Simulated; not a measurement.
# Structural relaxation of random alloy of the zinc-blende GaP-GaAs line, x = 0.375 (64 atoms), part 3 of 3

How does random alloy of the zinc-blende GaP-GaAs line, x = 0.375 (64 atoms) relax, and what do bonds, charges and levels look like afterwards?

Kohn-Sham DFT, PBE, PAW (set soft_2), plane waves.

The cell: 32 Ga, 20 P and 12 As. The host structure and its lattice constant were typed by rule, without a check against the phase diagram. Only the Γ point is sampled in the main run, in a cell whose shortest periodic width is 11 Å.

So far. Step 3 (Cell and atoms relaxed): The relaxation changed the energy by -15.7 meV/atom, and atoms moved by 0.059 Å r.m.s., 0.11 Å at most. Step 6 (K-mesh 2×2×2): Forces differ from those of the single point at the relaxed geometry by 11 meV/Å r.m.s.; the energy by -82 meV/atom, the pressure by -0.27 GPa and the gap by +0.014 eV. It took 3.8 min and 8 cycles; the reference's time can't be set against it, since the two runs asked for unlike analyses.

## Step 7: Functional HSE06

HSE06 mixes in a quarter of exact exchange at short range, which counters self-interaction, at a higher cost.

This step: Kohn-Sham DFT, HSE06, PAW (set soft_2), plane waves.

Contents of input.yaml:

```yaml
crystal:
  lattice:
    - [11.20033, -0.00085, 0.00049]
    - [-0.00085, 11.20021, 0.00036]
    - [0.00049, 0.00036, 11.20006]
  atoms:
    [... the 64 atom lines of step 5 ...]
kpoints:
  mp_grid: { grid: [1, 1, 1] }
hamiltonian:
  xc: hse06
scf:
  occupations: { method: fermi_dirac, width: 0.025 }
output:
  forces: true
  stress: true
  populations: true
  dos:
    method: { smearing: { sigma: 0.08 } }
    de: 0.05
    projected: { site_lists: { As: [As], Ga: [Ga], P: [P] } }
  eigenvalues: true
```

Run with:

```sh
$ dft run input.yaml --threads 4 --pin off --max-ram 8192MiB --backend cpu --events-out ev --progress --plain --runs-dir out
```

Numbers of over 12 decimals in the logs are rounded to 6 here.

The program printed:

```text
Warning: output.stress: scf.convergence.dr2_threshold = 1e-7 eV (the SCF's general default) is looser than the 1.6e-9 eV advised for a printed stress (1e-10 eV for each atom of the cell: 64, of which 16 are counted). What an SCF threshold leaves in a stress goes as its square root, and in the free energy as the threshold itself, and one threshold admits the most on a small cell: [...]
Warning: output.stress: scf.exx.energy_threshold = 1e-6 eV is looser than the 1.6e-7 eV advised for a stress under a hybrid functional (1e-8 eV for each atom of the cell: 64, of which 16 are counted). Every SCF of the exchange loop can meet its threshold on dr2 while the loop round them stops early: [...]
exact exchange: scf.exx.singularity resolves to wigner_seitz, which cuts the screened interaction at the faces of the exchange supercell's Wigner-Seitz cell, so that each pair interacts once, at the shortest of its separations (the periodic images that this leaves out come, [...]
[...]
Crystal: 64 atoms, lattice volume = 1405.003 Å³
Basis set: ecut = 420 eV, 27609 PW (Γ), exchange–correlation on 150×150×150 points (8 copies of the dense FFT grid, shifted against one another)
Bands: 418, of which v1, the nominal top of the filled ones, is band 348 counted from 1 (347 counted from 0)
Symmetry: 1 space group operations
[...]
k-points: 1
[...]
SCF iter   1: F=—  HF=-194463.722714 eV  |F-HF|=—  |Δ(HF+E_count)|=         —  Δρ=1.66e-3  dr2=2.29e-2  ethr=1.77e-3  ⟨swp⟩=18.0  Hψ=1745  notcnv=0
[...]
SCF iter   6: F=-194463.736157 eV  HF=-194463.736158 eV  |F-HF|=9.94e-7  |Δ(HF+E_count)|=   3.49e-6  Δρ=2.12e-5  dr2=7.55e-6  ethr=1.23e-9  ⟨swp⟩=6.0  Hψ=1901  notcnv=0  defer=12
[...]
SCF 1 stopped early in 6 iterations: F = -194463.736157 eV  dr2 = 7.55e-6
[...]
Exchange kernel: α = 0.2500, screened, ω = 0.2079 Å⁻¹, Wigner–Seitz truncation, v(0) = 955.1832 eV·Å³, q-mesh 1×1×1, nearest image of the exchange supercell L = 11.20 Å, pair-density grid 50×50×50, without the augmentation charges, whose exchange is taken in its separable form (sized by the pseudopotential files, [...]
Frozen-core exchange: fock
SCF iter   1: F=—  HF=-194506.464566 eV  |F-HF|=—  |Δ(HF+E_count)|=         —  Δρ=1.27e-2  dr2=8.98e-1  ethr=1.09e-8  ⟨swp⟩=20.0  Hψ=2941  notcnv=2
[...]
SCF iter   7: F=—  HF=-194506.213414 eV  |F-HF|=—  |Δ(HF+E_count)|=   7.47e-3  Δρ=2.31e-4  dr2=4.75e-4  ethr=1.09e-8  ⟨swp⟩=5.0  Hψ=1556  notcnv=0
SCF iter   8: F=-194506.213127 eV  HF=-194506.213138 eV  |F-HF|=1.15e-5  |Δ(HF+E_count)|=   2.76e-4  Δρ=2.78e-5  dr2=2.03e-5  ethr=1.09e-8  ⟨swp⟩=4.0  Hψ=1333  notcnv=0
SCF 2 stopped early in 8 iterations: F = -194506.213127 eV  dr2 = 2.03e-5
  Residual-converged pass: ⟨swp⟩=4.0  Hψ=963  notcnv=0  max |occ|·‖R‖ = 6.2e-6 eV (tolerance 6.7e-6 eV)  dr2=2.04e-5  dr2_onsite=2.10e-6  max |Δocc| = 3.6e-22
hybrid outer 1: dexx = +3.103e-1 eV, tail = 9.98e-4 eV
[...]
Frozen-core exchange: fock
SCF iter   1: F=—  HF=-194506.208993 eV  |F-HF|=—  |Δ(HF+E_count)|=         —  Δρ=5.55e-5  dr2=6.77e-5  ethr=7.17e-7  ⟨swp⟩=13.0  Hψ=1067  notcnv=0
[...]
SCF iter   6: F=—  HF=-194506.209026 eV  |F-HF|=—  |Δ(HF+E_count)|=   7.01e-7  Δρ=2.20e-6  dr2=2.05e-7  ethr=2.49e-11  ⟨swp⟩=5.0  Hψ=1360  notcnv=0  defer=12
SCF iter   7: F=-194506.209026 eV  HF=-194506.209026 eV  |F-HF|=3.84e-9  |Δ(HF+E_count)|=   5.09e-8  Δρ=4.20e-7  dr2=9.16e-9  ethr=2.49e-11  ⟨swp⟩=4.0  Hψ=881  notcnv=0  defer=12
SCF 3 converged in 7 iterations: F = -194506.209026 eV  dr2 = 9.16e-9
[...]
hybrid outer 2: dexx = +3.188e-5 eV, tail = 5.02e-7 eV, Δε = 2.74e-3 eV (about 7.58e-5 eV left of the loop's levels), ΔF = 7.24e-3 eV/Å (tail 9.17e-4)
[...]
Frozen-core exchange: fock
SCF iter   1: F=—  HF=-194506.209022 eV  |F-HF|=—  |Δ(HF+E_count)|=         —  Δρ=1.52e-6  dr2=2.96e-8  ethr=3.60e-10  ⟨swp⟩=20.0  Hψ=1313  notcnv=9
[...]
SCF iter   2: F=-194506.209022 eV  HF=-194506.209022 eV  |F-HF|=5.82e-9  |Δ(HF+E_count)|=  3.49e-10  Δρ=5.30e-7  dr2=1.14e-8  ethr=8.08e-12 (applied; sched 2.97e-12)  ⟨swp⟩=4.0  Hψ=1153  notcnv=0
SCF 4 converged in 2 iterations: F = -194506.209022 eV  dr2 = 1.14e-8
[...]
hybrid SCF converged: 3 outer / 17 inner (+6 warm-up), last move |dexx| = 1.85e-8 eV, tail = 2.45e-8 eV
Stability not checked: this state was not tested for a lower state beside it, because the functional holds exact exchange (a hybrid, or Hartree-Fock), whose exchange loop this test does not read (fock_operator; see scf.lower_state_search)
Free energy (F): -194506.209022 eV
Frozen-core exchange: fock
[...]
Internal energy: -194506.209022 eV  (E = F + TS)
E sigma→0 (E₀):  -194506.209022 eV
Fermi energy:    7.626955 eV
[...]
Σ components = -194506.209022   (vs F -194506.209022, Δ=0.00e0)
--- Forces (eV/Å), atoms counted from 1 ---
  atom   1  Ga    -0.02021534     0.02306482    -0.02225289
  atom   2  P     -0.00250865    -0.00087391     0.00616201
  atom   3  Ga     0.00019264    -0.00173210     0.04276000
  atom   4  As     0.00514904     0.00669208    -0.00688997
[...]
atom  64  P     -0.00251724     0.01041683     0.00483253
  max |Σ_I F_I| component: 2.23e-4 eV/Å
--- Stress (GPa, compression-positive) ---
       -1.973066       0.001504      -0.000837
        0.001504      -1.970333       0.000288
       -0.000837       0.000288      -1.970890
  P = ⅓ Tr σ = -1.9714 GPa (-19.714 kbar)
--- Band table (eV) ---
[...]
--- Löwdin populations: 64 sites ---
  site symbol       q [e]
     0     Ga     12.8756
     1      P      5.0696
     2     Ga     12.8804
[...]
63      P      5.0720
  spilling = 0.002086 (of n_electrons = 696.000000)
```

Run time: 6.8 min. Hardware: 4 threads of Arm Neoverse V2, shared host; peak memory 4.6 GiB.

The program notes that the exchange threshold is loose for the stress and the SCF threshold is loose for the stress.

Geometry and reference: those of the single point at the relaxed geometry.

Forces differ from those of the single point at the relaxed geometry by 15 meV/Å r.m.s.; the pressure by -2.0 GPa and the gap by +0.96 eV. It took 6.8 min and 23 cycles; the reference's time can't be set against it, since the two runs asked for unlike analyses.

Read from the output:

```yaml
free_energy: -194506.2090 eV
free_energy_per_atom: -3039.1595 eV/atom
scf_cycles: 23
pressure: -1.971 GPa
r_m_s_force_component: 0.01541 eV/Å
longest_force: 0.04578 eV/Å
fermi_energy: 7.627 eV
spacing_of_highest_filled_and_lowest_empty_level: 1.912 eV
spilling_of_the_projection: 0.002086
```

Löwdin charges by element (they lack the spilled electrons, 0.023 e an atom on average):

| element | coordination | atoms | mean charge (e) | spread | least | most |
| --- | --- | --- | --- | --- | --- | --- |
| As | all | 12 | -0.0865 | 9.0e-4 | -0.0883 | -0.0851 |
| Ga | all | 32 | 0.122 | 0.0034 | 0.116 | 0.127 |
| P | all | 20 | -0.0705 | 9.0e-4 | -0.072 | -0.0692 |

States in the cell by windows of 1 eV, zero at the Fermi level; the larger projections on atomic orbitals stand beside the total:

```csv
from (eV),to (eV),total,P p,Ga p,As p,Ga s,P s,As s
-14,-13,12.0,0.3,2.6,0.2,2.8,3.3,2.6
-13,-12,32.0,0.6,7.3,0.4,5.2,10.5,7.3
-12,-11,18.0,0.0,5.3,0.0,0.0,7.9,4.4
-11,-9,0.0,0.0,0.0,0.0,0.0,0.0,0.0
-9,-8,11.4,3.9,0.7,1.4,5.2,0.0,0.0
-8,-7,14.7,4.0,1.0,2.6,6.8,0.1,0.0
-7,-6,23.9,6.9,2.6,3.6,7.9,1.7,1.0
-6,-5,8.6,3.2,0.4,1.0,2.4,0.9,0.6
-5,-4,51.4,19.8,17.2,10.6,2.2,0.7,0.3
-4,-3,12.1,4.8,4.0,3.1,0.0,0.0,0.0
-3,-2,58.7,26.9,15.6,15.5,0.0,0.0,0.0
-2,-1,7.1,1.9,1.6,3.6,0.0,0.0,0.0
-1,0,4.2,2.0,0.5,1.6,0.0,0.0,0.0
0,1,1.7,0.0,0.1,0.0,0.9,0.5,0.2
1,2,31.5,3.3,10.6,1.9,8.0,2.8,1.6
2,3,24.4,3.5,8.6,2.2,5.4,1.6,0.9
3,4,18.4,2.3,7.7,1.2,1.8,1.5,0.7
4,5,40.0,8.1,14.6,5.0,4.6,0.1,0.0
```

Between -26 and -14 eV lie 322 more states.

The stored curve holds about 576 of the 696 electrons; the rest, give or take the few that broadening carries across the Fermi level, lie in deeper levels below its range.

The levels nearest the highest filled one (over half full), pooled over k-points and spins:

```
level less the highest filled one (eV)  occupation
                                 -1.00           2
                                -0.999           2
                                -0.987           2
                               -0.0284           2
                               -0.0221           2
                                     0           2
                                  1.91           0
                                  2.06           0
                                  2.07           0
                                  2.07           0
                                  2.08           0
                                  2.12           0
```

## Step 8: Functional r2SCAN (500 eV)

The meta-GGA r2SCAN uses the kinetic energy density as well as the density and its gradient. Besides, the cutoff goes from 420 to 500 eV.

This step: Kohn-Sham DFT, r2SCAN, PAW (set soft_2), plane waves.

input.yaml: that of step 7 with these lines changed.

```diff
@@ -10,3 +10,3 @@
 hamiltonian:
-  xc: hse06
+  xc: r2scan
 scf:
```

The program printed:

```text
[...]
Crystal: 64 atoms, lattice volume = 1405.003 Å³
Basis set: ecut = 500 eV, 35669 PW (Γ), exchange–correlation on 360×360×360 points (64 copies of the dense FFT grid, shifted against one another)
Bands: 418, of which v1, the nominal top of the filled ones, is band 348 counted from 1 (347 counted from 0)
Symmetry: 1 space group operations
[...]
k-points: 1
[...]
SCF iter   1: F=—  HF=-194872.682739 eV  |F-HF|=—  |Δ(HF+E_count)|=         —  Δρ=9.32e-3  dr2=5.57e-1  dr2_τ=1.94e-1  ethr=1.77e-3  ⟨swp⟩=7.0  Hψ=1482  notcnv=0  defer=41
[...]
SCF iter   8: F=—  HF=-194873.017509 eV  |F-HF|=—  |Δ(HF+E_count)|=   8.60e-7  Δρ=4.63e-6  dr2=5.11e-7  dr2_τ=3.76e-9  ethr=2.92e-10  ⟨swp⟩=3.0  Hψ=648  notcnv=0  defer=59
SCF iter   9: F=-194873.017508 eV  HF=-194873.017508 eV  |F-HF|=5.47e-9  |Δ(HF+E_count)|=   2.38e-7  Δρ=1.48e-6  dr2=2.79e-8  dr2_τ=7.88e-10  ethr=1.44e-11  ⟨swp⟩=13.0  Hψ=2520  notcnv=0
SCF 1 converged in 9 iterations: F = -194873.017508 eV  dr2 = 2.79e-8
[...]
SCF converged after 9 iterations
Free energy (F): -194873.017508 eV
[...]
Internal energy: -194873.017508 eV  (E = F + TS)
E sigma→0 (E₀):  -194873.017508 eV
Fermi energy:    7.627248 eV
[...]
Σ components = -194873.017508   (vs F -194873.017508, Δ=0.00e0)
--- Forces (eV/Å), atoms counted from 1 ---
  atom   1  Ga    -0.02237714     0.02878547    -0.02643679
  atom   2  P     -0.00434321    -0.00078768     0.00881880
  atom   3  Ga    -0.00017084    -0.00560798     0.04599595
  atom   4  As     0.00604304     0.00913137    -0.00854257
[...]
atom  64  P     -0.00407384     0.01336695     0.00745531
  max |Σ_I F_I| component: 1.77e-5 eV/Å
--- Stress (GPa, compression-positive) ---
       -2.541575       0.000852      -0.000502
        0.000852      -2.540752       0.000678
       -0.000502       0.000678      -2.540722
  P = ⅓ Tr σ = -2.5410 GPa (-25.410 kbar)
--- Band table (eV) ---
[...]
--- Löwdin populations: 64 sites ---
  site symbol       q [e]
     0     Ga     12.8920
     1      P      5.0467
     2     Ga     12.8918
[...]
63      P      5.0490
  spilling = 0.002175 (of n_electrons = 696.000000)
```

It took 57 s on 4 threads; peak memory 4.3 GiB; 3.7 min of CPU time.

Geometry and reference: those of the single point at the relaxed geometry.

Forces differ from those of the single point at the relaxed geometry by 17 meV/Å r.m.s.; the pressure by -2.5 GPa and the gap by +0.50 eV. It took 57 s and 9 cycles; the reference's time can't be set against it, since the two runs asked for unlike analyses.

## Step 9: Functional PBEsol

PBEsol restores the gradient expansion of exchange for slowly varying densities and usually gives shorter bonds in solids than PBE.

This step: Kohn-Sham DFT, PBEsol, PAW (set soft_2), plane waves.

input.yaml: that of step 8 with these lines changed.

```diff
@@ -10,3 +10,3 @@
 hamiltonian:
-  xc: r2scan
+  xc: pbesol
 scf:
```

The program printed:

```text
[...]
Crystal: 64 atoms, lattice volume = 1405.003 Å³
Basis set: ecut = 420 eV, 27609 PW (Γ), exchange–correlation on 150×150×150 points (8 copies of the dense FFT grid, shifted against one another)
Bands: 418, of which v1, the nominal top of the filled ones, is band 348 counted from 1 (347 counted from 0)
Symmetry: 1 space group operations
[...]
k-points: 1
[...]
SCF iter   1: F=—  HF=-192356.944364 eV  |F-HF|=—  |Δ(HF+E_count)|=         —  Δρ=1.78e-3  dr2=8.13e-2  ethr=1.77e-3  ⟨swp⟩=7.0  Hψ=1556  notcnv=0  defer=24
[...]
SCF iter   7: F=—  HF=-192356.858875 eV  |F-HF|=—  |Δ(HF+E_count)|=   5.67e-6  Δρ=6.26e-6  dr2=5.69e-7  ethr=4.06e-10  ⟨swp⟩=3.0  Hψ=727  notcnv=0  defer=59
SCF iter   8: F=-192356.858875 eV  HF=-192356.858875 eV  |F-HF|=3.19e-8  |Δ(HF+E_count)|=  8.73e-11  Δρ=1.49e-6  dr2=3.95e-8  ethr=1.44e-11  ⟨swp⟩=12.0  Hψ=2375  notcnv=0
SCF 1 converged in 8 iterations: F = -192356.858875 eV  dr2 = 3.95e-8
[...]
SCF converged after 8 iterations
Free energy (F): -192356.858875 eV
[...]
Internal energy: -192356.858875 eV  (E = F + TS)
E sigma→0 (E₀):  -192356.858875 eV
Entropy (-TS):   -0.000000 eV (-0.000 meV/atom)
Fermi energy:    7.452151 eV
[...]
Σ components = -192356.858875   (vs F -192356.858875, Δ=0.00e0)
--- Forces (eV/Å), atoms counted from 1 ---
  atom   1  Ga    -0.01153373     0.01625403    -0.01477057
  atom   2  P     -0.00365643    -0.00074648     0.00427517
  atom   3  Ga    -0.00079463    -0.00470934     0.02329694
  atom   4  As     0.00325543     0.00601735    -0.00537780
[...]
atom  64  P     -0.00004019     0.00504956     0.00309506
  max |Σ_I F_I| component: 2.33e-6 eV/Å
--- Stress (GPa, compression-positive) ---
       -2.867790       0.000403      -0.000167
        0.000403      -2.867034       0.000879
       -0.000167       0.000879      -2.866910
  P = ⅓ Tr σ = -2.8672 GPa (-28.672 kbar)
--- Band table (eV) ---
[...]
--- Löwdin populations: 64 sites ---
  site symbol       q [e]
     0     Ga     12.9419
     1      P      5.0040
     2     Ga     12.9419
[...]
63      P      5.0057
  spilling = 0.001952 (of n_electrons = 696.000000)
```

Wall time 23 s (4 threads); peak memory 1.9 GiB.

Geometry and reference: those of the single point at the relaxed geometry.

Forces differ from those of the single point at the relaxed geometry by 8.9 meV/Å r.m.s.; the pressure by -2.9 GPa and the gap by -0.077 eV.

## Step 10: The ladder side by side

Each row is set against the single point at the relaxed geometry (Kohn-Sham DFT, PBE, PAW (set soft_2), plane waves; r.m.s. force component 7.7e-4 eV/Å). Energies are set beside the reference only for runs with its functional, potentials and electron count. Times are for 4 threads of Arm Neoverse V2, shared host. The reference's time includes grids, which some other runs skip.

```csv
run,"Δ force, r.m.s. (meV/Å)",Δ energy (meV/atom),Δ pressure (GPa),Δ gap (eV),cycles,time,host memory (GiB)
reference,-,-,-,-,8,23 s,1.9
k-mesh 2×2×2,11.4,-81.9,-0.265,0.0141,8,3.8 min,6.4
functional HSE06,15.4,-,-1.97,0.955,23,6.8 min,4.6
functional r2SCAN (500 eV),17.1,-,-2.54,0.498,9,57 s,4.3
functional PBEsol,8.89,-,-2.86,-0.0771,8,23 s,1.9
```

## Step 11: Summary of results

```json
{
  "energy change in the relaxation": "-15.72 meV/atom",
  "r.m.s. displacement": "0.059 Å",
  "largest displacement": "0.108 Å",
  "free energy per atom": "-3038.4960 eV/atom",
  "density": "4.432 g/cm³",
  "pressure": "-0.003138 GPa",
  "r.m.s. force component": "0.00077 eV/Å",
  "gap (highest filled to lowest empty level)": "0.9565 eV",
  "wall time of the 7 DFT runs": "14 min"
}
```

**Reading.** Relaxation lowers the energy by 15.7 meV/atom and moves atoms by 0.059 Å r.m.s.; the r.m.s. force component goes from 0.35 to 7.7e-4 eV/Å. Displacements are taken in the final cell, so they leave out its strain. By the final cutoffs no bond was broken or made. The cell grew by 0.0 % in volume. From the first step to the last the energy fell by 1.006 eV, across changes of basis, and the largest move was 0.11 Å (Ga23, with 1 other atom within 2 % of it). The Ga-As bonds change most in mean length: from 2.425 Å (spread 0.029) to 2.468 Å (spread 0.008). Counting bonds as in the table, all As atoms have 4, all Ga atoms have 4 and all P atoms have 4 bonded neighbours. Between filled and empty levels lie 0.957 eV (at Γ alone); a semilocal functional tends to put such gaps too low.

Among the changes of functional, dispersion, potentials or spin set against this reference, functional r2SCAN (500 eV) moves the forces most, by 17 meV/Å r.m.s. The gap changes by +0.96 eV with HSE06.

[Logs are printed without paths, hosts, clocks, repeated set-up lines and the standing remarks that a program may print on its own settings, such as how far it seeks lower states.]

[Hosts, paths, dates, database ids (printed as entryN), source tags and the programs' standing remarks are cut or masked in the printed files.]
